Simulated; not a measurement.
# Mo wire along [111], 2 atoms a period: bands by functional and under strain

Aim: is the Mo wire along [111], 2 atoms a period a metal or a semiconductor?

Method: DFT PBE, plane waves, PAW; relaxation of a wire's period, in the first sound run; inputs show where later runs differ.

### 1. Set-up

The cell holds 2 atoms: 2 Mo. Its edges and angles: a = 9.034 Å, b = 8.090 Å, c = 2.737 Å, α = 90.0°, β = 90.0°, γ = 90.0°. Vacuum lies along a and b. The structure's axis is c.

### 2. The relaxed wire

Band widths follow the bond lengths, so the wire is relaxed first. The atoms and the third cell vector are free; the box across stays fixed as vacuum. A Fermi-Dirac smearing is set since the result may be a metal. The pressure printed is a third of the stress's trace over the whole box, vacuum included; only the stress along the axis is relaxed.

The input, input.yaml:

```yaml
crystal:
  lattice:
    - [9.034, 0.0, 0.0]
    - [0.0, 8.09, 0.0]
    - [0.0, 0.0, 2.736640276]
  atoms:
    - { symbol: Mo, position: [0.376355988, 0.420271941, 0.0] }
    - { symbol: Mo, position: [0.623694646, 0.579736044, 0.666666667] }
kpoints:
  mp_grid: { grid: [1, 1, 30] }
scf:
  occupations: { method: fermi_dirac, width: 0.05 }
hamiltonian:
  xc: pbe
relax:
  cell: { fix: [a, b, alpha, beta, gamma] }
  max_steps: 60
```

Run with:

```sh
$ dft run input.yaml --threads 8 --pin off --max-ram 16384MiB --backend cpu --events-out ev --progress --plain --runs-dir out
```

Numbers of over 12 decimals in the logs are rounded to 6 here.

What it wrote:

```text
Engine: dft, aarch64-unknown-linux-gnu
Pseudopotentials: kind: paw
Pseudopotential: Mo, paw, valence charge 14, recommended cutoff 420 eV (normal), Mo.paw
Functional definition: PBE
  parameter kappa = 0.804
  parameter beta = 0.066725
  exchange = pbe_x(kappa = kappa, mu = beta*pi^2/3)
  correlation = pbe_c(beta = beta)
Crystal: 2 atoms, lattice volume = 200.008 Å³
Basis set: ecut = 420 eV, 3957 PW (Γ), exchange–correlation on 128×120×40 points (8 copies of the dense FFT grid, shifted against one another)
Bands: 18, of which v1, the nominal top of the filled ones, is band 14 counted from 1 (13 counted from 0)
Symmetry: 2 space group operations
Space group: P-1 (ITA 2), of the structure as read, at distance tolerance 5.8e-5 Å
k-points: 16 of 30
Non-local potential: Mo, projectors of the file, l = 0: 3, l = 1: 2, l = 2: 2, l = 3: 1
PAW form: soft (Blöchl's): semilocal exchange-correlation on the pseudo side does not see the compensation charge
PAW one-centre angular grid: Mo, 590 points (default); XC on 64 Gauss nodes
Initial density: superposition of atomic densities (neutral atoms: chi_scale 0, normalization atom), corrected by the library's trained network
Initial wavefunctions: pseudopotential atomic-orbital guess
Functional: x = pbe(κ = 0.804, μ = 0.219515), c = pbe(β = 0.066725)
SCF iter   1: F=—  HF=-9903.633349 eV  |F-HF|=—  |Δ(HF+E_count)|=         —  Δρ=5.33e-3  dr2=7.19e-2  ethr=1.77e-3  ⟨swp⟩=5.3  Hψ=1312  notcnv=0
preconditioner: auto → LDOS  [metal: Δε(μ)=0.056 eV  Ē_g=2.003 eV  σ=0.050 eV  W_gap=0.27  n_scr=20 (ndim 8)  ℏωp=9.1 eV  f_vac=0.580  D(μ)=7.71/eV (n_scr^D=58)  β→1.0]
SCF iter   2: F=—  HF=-9903.633959 eV  |F-HF|=—  |Δ(HF+E_count)|=   6.10e-4  Δρ=3.03e-3  dr2=3.29e-2  ethr=2.57e-4  ⟨swp⟩=2.2  Hψ=579  notcnv=0
SCF iter   3: F=—  HF=-9903.629587 eV  |F-HF|=—  |Δ(HF+E_count)|=   4.37e-3  Δρ=9.78e-4  dr2=6.05e-3  ethr=1.17e-4  ⟨swp⟩=2.2  Hψ=485  notcnv=0
SCF iter   4: F=—  HF=-9903.628889 eV  |F-HF|=—  |Δ(HF+E_count)|=   6.98e-4  Δρ=3.57e-4  dr2=4.47e-4  ethr=2.16e-5  ⟨swp⟩=2.2  Hψ=398  notcnv=0
SCF iter   5: F=—  HF=-9903.628859 eV  |F-HF|=—  |Δ(HF+E_count)|=   3.00e-5  Δρ=8.72e-5  dr2=4.27e-5  ethr=1.60e-6  ⟨swp⟩=2.3  Hψ=412  notcnv=0
SCF iter   6: F=—  HF=-9903.628954 eV  |F-HF|=—  |Δ(HF+E_count)|=   9.50e-5  Δρ=4.41e-5  dr2=4.22e-6  ethr=1.52e-7  ⟨swp⟩=2.0  Hψ=378  notcnv=0
SCF iter   7: F=—  HF=-9903.628954 eV  |F-HF|=—  |Δ(HF+E_count)|=   2.24e-7  Δρ=1.30e-5  dr2=3.38e-7  ethr=1.51e-8  ⟨swp⟩=2.2  Hψ=451  notcnv=0
SCF iter   8: F=-9903.628955 eV  HF=-9903.628955 eV  |F-HF|=6.92e-9  |Δ(HF+E_count)|=   3.95e-7  Δρ=3.86e-6  dr2=3.72e-8  ethr=3.57e-10  ⟨swp⟩=5.0  Hψ=1095  notcnv=0
SCF 1 converged in 8 iterations: F = -9903.628955 eV  dr2 = 3.72e-8
  greatest PAW one-centre occupation: 0.998 electrons in one spin orbital (limit 2), on the Mo atom at site 1 (counted from 0), in its partial waves of l = 0
relax step   1: F+E_penalty+E_count = -9903.62895474 eV  Δ(F+E_penalty+E_count) = +0.000e0 eV  max|allowed force component| = 3.074e0 eV/Å  Δτ_max = 0.0000 Å  P = -5.785 GPa  Ω = 200.008 Å³  fix = [a, b, alpha, beta, gamma]  reactions: a -5.436, b -2.019 GPa; alpha -0.381, beta -0.655, gamma +3.174 GPa/rad  (8 SCF iters, dr2 threshold 1.00e-7 eV, accepted)
Crystal: 2 atoms, lattice volume = 195.409 Å³
Basis set: ecut = 420 eV, 3857 PW (Γ), exchange–correlation on 128×120×40 points (8 copies of the dense FFT grid, shifted against one another)
Initial density: handed on by an earlier stage of this run
Initial wavefunctions: those handed on with the density
iter 1 solved again at ethr=1.34e-3 eV; its pass at ethr=3.10e-3 eV (dr2=3.75e-1 eV) is discarded
SCF iter   1: F=—  HF=-9905.156836 eV  |F-HF|=—  |Δ(HF+E_count)|=         —  Δρ=1.18e-2  dr2=3.84e-1  ethr=1.34e-3  ⟨swp⟩=1.0  Hψ=2024  notcnv=0
preconditioner: auto → LDOS  [metal: Δε(μ)=0.034 eV  Ē_g=2.741 eV  σ=0.050 eV  W_gap=0.16  n_scr=20 (ndim 8)  ℏωp=9.2 eV  f_vac=0.603  D(μ)=6.70/eV (n_scr^D=46)  β→1.0]
SCF iter   2: F=—  HF=-9905.177807 eV  |F-HF|=—  |Δ(HF+E_count)|=   2.10e-2  Δρ=8.42e-3  dr2=4.36e-1  ethr=1.34e-3  ⟨swp⟩=3.4  Hψ=560  notcnv=0
SCF iter   3: F=—  HF=-9905.112363 eV  |F-HF|=—  |Δ(HF+E_count)|=   6.54e-2  Δρ=2.08e-3  dr2=1.76e-2  ethr=1.34e-3  ⟨swp⟩=2.2  Hψ=596  notcnv=0
SCF iter   4: F=—  HF=-9905.111012 eV  |F-HF|=—  |Δ(HF+E_count)|=   1.35e-3  Δρ=5.59e-4  dr2=9.27e-4  ethr=6.29e-5  ⟨swp⟩=2.0  Hψ=469  notcnv=0
SCF iter   5: F=—  HF=-9905.111345 eV  |F-HF|=—  |Δ(HF+E_count)|=   3.33e-4  Δρ=1.69e-4  dr2=1.07e-4  ethr=3.31e-6  ⟨swp⟩=2.4  Hψ=442  notcnv=0
SCF iter   6: F=—  HF=-9905.111490 eV  |F-HF|=—  |Δ(HF+E_count)|=   1.45e-4  Δρ=3.29e-5  dr2=6.53e-6  ethr=3.82e-7  ⟨swp⟩=2.0  Hψ=384  notcnv=0
SCF iter   7: F=—  HF=-9905.111492 eV  |F-HF|=—  |Δ(HF+E_count)|=   1.71e-6  Δρ=1.63e-5  dr2=1.10e-6  ethr=2.33e-8  ⟨swp⟩=2.1  Hψ=381  notcnv=0
SCF iter   8: F=-9905.111492 eV  HF=-9905.111492 eV  |F-HF|=4.65e-8  |Δ(HF+E_count)|=   1.20e-7  Δρ=5.59e-6  dr2=1.09e-7  ethr=7.14e-10  ⟨swp⟩=5.0  Hψ=1111  notcnv=0
SCF 2 converged in 8 iterations: F = -9905.111492 eV  dr2 = 1.09e-7
relax step   2: F+E_penalty+E_count = -9905.11149210 eV  Δ(F+E_penalty+E_count) = -1.483e0 eV  max|allowed force component| = 1.967e0 eV/Å  Δτ_max = 0.1950 Å  P = -3.218 GPa  Ω = 195.409 Å³  energy of the carried Pulay correction = +1.560e-4 eV  fix = [a, b, alpha, beta, gamma]  reactions: a -2.981, b -1.214 GPa; alpha -0.751, beta -1.291, gamma +1.777 GPa/rad  (8 SCF iters, dr2 threshold 2.00e-7 eV, accepted)
Crystal: 2 atoms, lattice volume = 192.572 Å³
Basis set: ecut = 420 eV, 3793 PW (Γ), exchange–correlation on 128×120×40 points (8 copies of the dense FFT grid, shifted against one another)
iter 1 solved again at ethr=1.99e-3 eV; its pass at ethr=3.10e-3 eV (dr2=5.57e-1 eV) is discarded
SCF iter   1: F=—  HF=-9905.211035 eV  |F-HF|=—  |Δ(HF+E_count)|=         —  Δρ=1.60e-2  dr2=5.76e-1  ethr=1.99e-3  ⟨swp⟩=1.0  Hψ=2045  notcnv=0
preconditioner: auto → LDOS  [metal: Δε(μ)=0.063 eV  Ē_g=3.932 eV  σ=0.050 eV  W_gap=0.30  n_scr=20 (ndim 8)  ℏωp=9.3 eV  f_vac=0.621  D(μ)=6.25/eV (n_scr^D=34)  β→1.0]
SCF iter   2: F=—  HF=-9905.303595 eV  |F-HF|=—  |Δ(HF+E_count)|=   9.26e-2  Δρ=1.52e-2  dr2=9.79e-1  ethr=1.99e-3  ⟨swp⟩=3.2  Hψ=670  notcnv=0
SCF iter   3: F=—  HF=-9905.118288 eV  |F-HF|=—  |Δ(HF+E_count)|=   1.85e-1  Δρ=2.39e-3  dr2=1.15e-2  ethr=1.99e-3  ⟨swp⟩=2.1  Hψ=567  notcnv=0
SCF iter   4: F=—  HF=-9905.119676 eV  |F-HF|=—  |Δ(HF+E_count)|=   1.39e-3  Δρ=9.72e-4  dr2=4.84e-3  ethr=4.10e-5  ⟨swp⟩=2.2  Hψ=533  notcnv=0
SCF iter   5: F=—  HF=-9905.119422 eV  |F-HF|=—  |Δ(HF+E_count)|=   2.54e-4  Δρ=2.83e-4  dr2=3.30e-4  ethr=1.73e-5  ⟨swp⟩=2.6  Hψ=427  notcnv=0
SCF iter   6: F=—  HF=-9905.119500 eV  |F-HF|=—  |Δ(HF+E_count)|=   7.81e-5  Δρ=7.57e-5  dr2=1.81e-5  ethr=1.18e-6  ⟨swp⟩=2.8  Hψ=404  notcnv=0
SCF iter   7: F=—  HF=-9905.119583 eV  |F-HF|=—  |Δ(HF+E_count)|=   8.39e-5  Δρ=2.79e-5  dr2=2.29e-6  ethr=6.46e-8  ⟨swp⟩=2.1  Hψ=374  notcnv=0
SCF iter   8: F=—  HF=-9905.119584 eV  |F-HF|=—  |Δ(HF+E_count)|=   2.07e-7  Δρ=6.42e-6  dr2=2.09e-7  ethr=8.19e-9  ⟨swp⟩=2.4  Hψ=390  notcnv=0
SCF iter   9: F=-9905.119584 eV  HF=-9905.119584 eV  |F-HF|=1.24e-8  |Δ(HF+E_count)|=   1.55e-7  Δρ=3.21e-6  dr2=2.95e-8  ethr=7.14e-10  ⟨swp⟩=5.0  Hψ=1012  notcnv=0
SCF 3 converged in 9 iterations: F = -9905.119584 eV  dr2 = 2.95e-8
  greatest PAW one-centre occupation: 0.999 electrons in one spin orbital (limit 2), on the Mo atom at site 1 (counted from 0), in its partial waves of l = 0
relax step   3: F+E_penalty+E_count = -9905.11958382 eV  Δ(F+E_penalty+E_count) = -8.092e-3 eV  max|allowed force component| = 3.665e0 eV/Å  Δτ_max = 0.1956 Å  P = +3.590 GPa  Ω = 192.572 Å³  energy of the carried Pulay correction = +2.541e-4 eV  fix = [a, b, alpha, beta, gamma]  reactions: a +4.851, b +1.461 GPa; alpha +0.699, beta +1.200, gamma -2.812 GPa/rad  (9 SCF iters, dr2 threshold 2.00e-7 eV, accepted)
[...]
relax step   4: F+E_penalty+E_count = -9905.47009999 eV  Δ(F+E_penalty+E_count) = -3.505e-1 eV  max|allowed force component| = 9.223e-1 eV/Å  Δτ_max = 0.1410 Å  P = -1.531 GPa  Ω = 190.012 Å³  energy of the carried Pulay correction = +3.438e-4 eV  fix = [a, b, alpha, beta, gamma]  reactions: a -1.352, b -0.672 GPa; alpha -0.491, beta -0.833, gamma +0.844 GPa/rad  (8 SCF iters, dr2 threshold 2.00e-7 eV, accepted)
[...]
relax step   5: F+E_penalty+E_count = -9905.53182049 eV  Δ(F+E_penalty+E_count) = -6.172e-2 eV  max|allowed force component| = 5.092e-1 eV/Å  Δτ_max = 0.0389 Å  P = -0.854 GPa  Ω = 188.388 Å³  energy of the carried Pulay correction = +4.013e-4 eV  fix = [a, b, alpha, beta, gamma]  reactions: a -0.724, b -0.456 GPa; alpha -0.144, beta -0.239, gamma +0.474 GPa/rad  (7 SCF iters, dr2 threshold 2.00e-7 eV, accepted)
[...]
relax step   6: F+E_penalty+E_count = -9905.54732105 eV  Δ(F+E_penalty+E_count) = -1.550e-2 eV  max|allowed force component| = 1.369e-1 eV/Å  Δτ_max = 0.0219 Å  P = +0.004 GPa  Ω = 186.985 Å³  energy of the carried Pulay correction = +4.514e-4 eV  fix = [a, b, alpha, beta, gamma]  reactions: a +0.260, b -0.114 GPa; alpha +0.063, beta +0.114, gamma -0.109 GPa/rad  (7 SCF iters, dr2 threshold 2.00e-7 eV, accepted)
[...]
relax step   7: F+E_penalty+E_count = -9905.54904170 eV  Δ(F+E_penalty+E_count) = -1.721e-3 eV  max|allowed force component| = 3.978e-2 eV/Å  Δτ_max = 0.0064 Å  P = -0.104 GPa  Ω = 186.454 Å³  energy of the carried Pulay correction = +4.704e-4 eV  fix = [a, b, alpha, beta, gamma]  reactions: a +0.054, b -0.187 GPa; alpha +0.041, beta +0.077, gamma +0.018 GPa/rad  (5 SCF iters, dr2 threshold 2.00e-7 eV, accepted)
[...]
relax step   8: F+E_penalty+E_count = -9905.54970867 eV  Δ(F+E_penalty+E_count) = -6.670e-4 eV  max|allowed force component| = 1.291e-2 eV/Å  Δτ_max = 0.0066 Å  P = -0.068 GPa  Ω = 185.815 Å³  energy of the carried Pulay correction = +4.934e-4 eV  fix = [a, b, alpha, beta, gamma]  reactions: a +0.044, b -0.190 GPa; alpha -0.002, beta +0.004, gamma +0.029 GPa/rad  (6 SCF iters, dr2 threshold 9.89e-8 eV, accepted)
[...]
relax step   9: F+E_penalty+E_count = -9905.54975043 eV  Δ(F+E_penalty+E_count) = -4.176e-5 eV  max|allowed force component| = 5.150e-3 eV/Å  Δτ_max = 0.0010 Å  P = -0.042 GPa  Ω = 185.632 Å³  energy of the carried Pulay correction = +5.000e-4 eV  fix = [a, b, alpha, beta, gamma]  reactions: a +0.057, b -0.186 GPa; alpha +0.006, beta +0.018, gamma +0.022 GPa/rad  (5 SCF iters, dr2 threshold 1.04e-8 eV, accepted)
Basis set: ecut = 420 eV, 3641 PW (Γ), exchange–correlation on 128×120×36 points (8 copies of the dense FFT grid, shifted against one another)
Initial wavefunctions: pseudopotential atomic-orbital guess (no wavefunctions were taken with the density)
iter 1 solved again at ethr=4.04e-7 eV; its pass at ethr=3.10e-3 eV (dr2=1.13e-4 eV) is discarded
SCF iter   1: F=—  HF=-9905.549164 eV  |F-HF|=—  |Δ(HF+E_count)|=         —  Δρ=7.69e-5  dr2=1.45e-6  ethr=4.04e-7  ⟨swp⟩=3.9  Hψ=2333  notcnv=0
SCF iter   2: F=—  HF=-9905.549163 eV  |F-HF|=—  |Δ(HF+E_count)|=   3.16e-7  Δρ=1.03e-5  dr2=1.26e-7  ethr=5.18e-9  ⟨swp⟩=2.1  Hψ=517  notcnv=0
SCF iter   3: F=—  HF=-9905.549163 eV  |F-HF|=—  |Δ(HF+E_count)|=   3.29e-8  Δρ=3.49e-6  dr2=5.12e-8  ethr=4.51e-10  ⟨swp⟩=2.1  Hψ=518  notcnv=0
SCF iter   4: F=—  HF=-9905.549163 eV  |F-HF|=—  |Δ(HF+E_count)|=   1.07e-8  Δρ=1.35e-6  dr2=6.52e-9  ethr=1.83e-10  ⟨swp⟩=2.1  Hψ=418  notcnv=0
SCF iter   5: F=—  HF=-9905.549163 eV  |F-HF|=—  |Δ(HF+E_count)|=   1.20e-9  Δρ=2.82e-7  dr2=2.85e-10  ethr=2.33e-11  ⟨swp⟩=2.4  Hψ=419  notcnv=0
SCF iter   6: F=—  HF=-9905.549163 eV  |F-HF|=—  |Δ(HF+E_count)|=  5.46e-12  Δρ=9.85e-8  dr2=4.68e-11  ethr=1.02e-12  ⟨swp⟩=2.7  Hψ=447  notcnv=0
SCF iter   7: F=-9905.549163 eV  HF=-9905.549163 eV  |F-HF|=1.82e-12  |Δ(HF+E_count)|=  9.09e-12  Δρ=3.19e-8  dr2=4.52e-12  ethr=1.00e-12  ⟨swp⟩=6.1  Hψ=1341  notcnv=0
SCF 10 converged in 7 iterations: F = -9905.549163 eV  dr2 = 4.52e-12
relax step  10: F+E_penalty+E_count = -9905.54916324 eV  Δ(F+E_penalty+E_count) = +5.872e-4 eV  max|allowed force component| = 4.929e-3 eV/Å  Δτ_max = 0.0000 Å  P = -0.040 GPa  Ω = 185.632 Å³  fix = [a, b, alpha, beta, gamma]  reactions: a +0.059, b -0.185 GPa; alpha +0.007, beta +0.018, gamma +0.022 GPa/rad  stress off target by 5.52e-3 GPa on what of the cell is left free  SCF on the basis re-selected at this cell (its energy is not comparable with the rows above)  (7 SCF iters)
basis re-selected at this cell: Δ(F+E_penalty+E_count) = +5.872e-4 eV, ΔP = +0.001 GPa vs the last step (what re-selecting the basis moved, of the pressure what is left beyond the Pulay correction that the steps carried, after the strain that the cell walked since its last selection, with what the two solves' SCF thresholds leave and, on support functions, any second-order correction that the steps lacked; it is no measure of the basis error at this ecutwfc). The dense FFT grid was sized anew with the basis: this SCF ran on 64×60×18 points, the steps before it on 64×60×20, so part of this shift can come from that change (see relax.cell in the input reference). [rest of the remark cut]
SCF converged after 7 iterations
Free energy (F): -9905.549163 eV
Harris-Foulkes:  -9905.549163 eV  (|F-HF|=1.82e-12)
Internal energy: -9905.516130 eV  (E = F + TS)
E sigma→0 (E₀):  -9905.532647 eV
Entropy (-TS):   -0.033033 eV (-16.516 meV/atom)
Fermi energy:    0.284586 eV
--- Per-component energies (eV) ---
  E_band       = -678.522593
  E_kinetic    = 883.829861
  E_local      = -7438.535967  (includes V_loc(G=0)·N_el)
  E_nonlocal   = 295.345094
  E_hartree    = 3162.014057
  E_xc         = -361.577737
  E_vxc        = -450.542401  (∫ρ·V_xc dr)
  E_paw        = -6405.858649  (= ΣΔE_a)
  E_vpaw       = -292.647222  (= ΣTr[D̂ρ^β])
  E_aug_tail   = 0.000086  (compensation charges beyond the density's cutoff)
  E_ewald      = -40.732876
  E_smearing   = -0.033033  (= −TS)
  E_closure    = 0.000000  (closes the sum)
  Σ components = -9905.549163   (vs F -9905.549163, Δ=0.00e0)
--- Forces (eV/Å), atoms counted from 1 ---
  atom   1  Mo     0.00492875    -0.00226813     0.00160782
  atom   2  Mo    -0.00492875     0.00226813    -0.00160782
  max |Σ_I F_I| component: 0.00e0 eV/Å
--- Stress (GPa, compression-positive) ---
        0.058526      -0.021771      -0.018149
       -0.021771      -0.184578      -0.006540
       -0.018149      -0.006540       0.005523
  P = ⅓ Tr σ = -0.0402 GPa (-0.402 kbar)
--- Relaxed structure (9 steps of the walk, 9 accepted, 1 SCFs on fresh bases) ---
  F+E_penalty+E_count = -9905.54916324 eV   max|allowed force component| = 4.929e-3 eV/Å   (the final SCF, on the basis selected at the relaxed cell)
  cell:  # Å, volume = 185.6320 Å³
    - [9.034, 0, 0]
    - [0, 8.09, 0]
    - [0, 0, 2.539945]
  atoms:
    - { symbol: Mo, position: [0.400720, 0.434469, -0.045246] }
    - { symbol: Mo, position: [0.599331, 0.565539, 0.711913] }
```

Wall time 6.3 s (8 threads of Arm Neoverse V1, shared host); peak memory 0.54 GiB; 38 s of CPU time.

The steps of the relaxation:

```
step  energy less that of the first step (eV)  largest force component (eV/Å)  pressure (GPa)  volume (Å³)
   1                                   0.0000                          3.0742           -5.78       200.01
   2                                  -1.4825                          1.9667           -3.22       195.41
   3                                  -1.4906                          3.6650            3.59       192.57
   4                                  -1.8411                          0.9223           -1.53       190.01
   5                                  -1.9029                          0.5092           -0.85       188.39
   6                                  -1.9184                          0.1369            0.00       186.99
   7                                  -1.9201                          0.0398           -0.10       186.45
   8                                  -1.9208                          0.0129           -0.07       185.82
   9                                  -1.9208                          0.0052           -0.04       185.63
 10*                                  -1.9202                          0.0049           -0.04       185.63
```

Relaxation steps marked * repeat the geometry before them on a plane-wave basis chosen anew for their cell, so energy and pressure can jump there.

Forces are held to the 2 operations that the run works with; a distortion that breaks them can't arise in this run.

```csv
cell as run,before,after,change
c (Å),2.737,2.540,-7.2 %
```

The atoms that moved most (Å, along periodic axes as changes of fractional coordinates times the final cell, across vacuum about the mean position):

| atom | dx | dy | dz | length |
| --- | --- | --- | --- | --- |
| Mo1 | 0.220 | 0.115 | -0.115 | 0.274 |
| Mo2 | -0.220 | -0.115 | 0.115 | 0.274 |

Final coordinates:

```xyz
2
Lattice="9.0340 0.0000 0.0000 0.0000 8.0900 0.0000 0.0000 0.0000 2.5399" Properties=species:S:1:pos:R:3
Mo    3.6201    3.5149   -0.1149
Mo    5.4144    4.5752    1.8082
```

This step gave:

```
energy at zero smearing    : -9905.5326 eV
cell length along the wire : 2.540 Å
```

The cell's length comes to 2.540 Å with spin left out.

(Part 1 of 4 ends here.)

[Logs are printed without paths, hosts, clocks, repeated set-up lines and the standing remarks that a program may print on its own settings, such as how far it seeks lower states.]

[Hosts, paths, dates, database ids (printed as entryN), source tags and the programs' standing remarks are cut or masked in the printed files.]
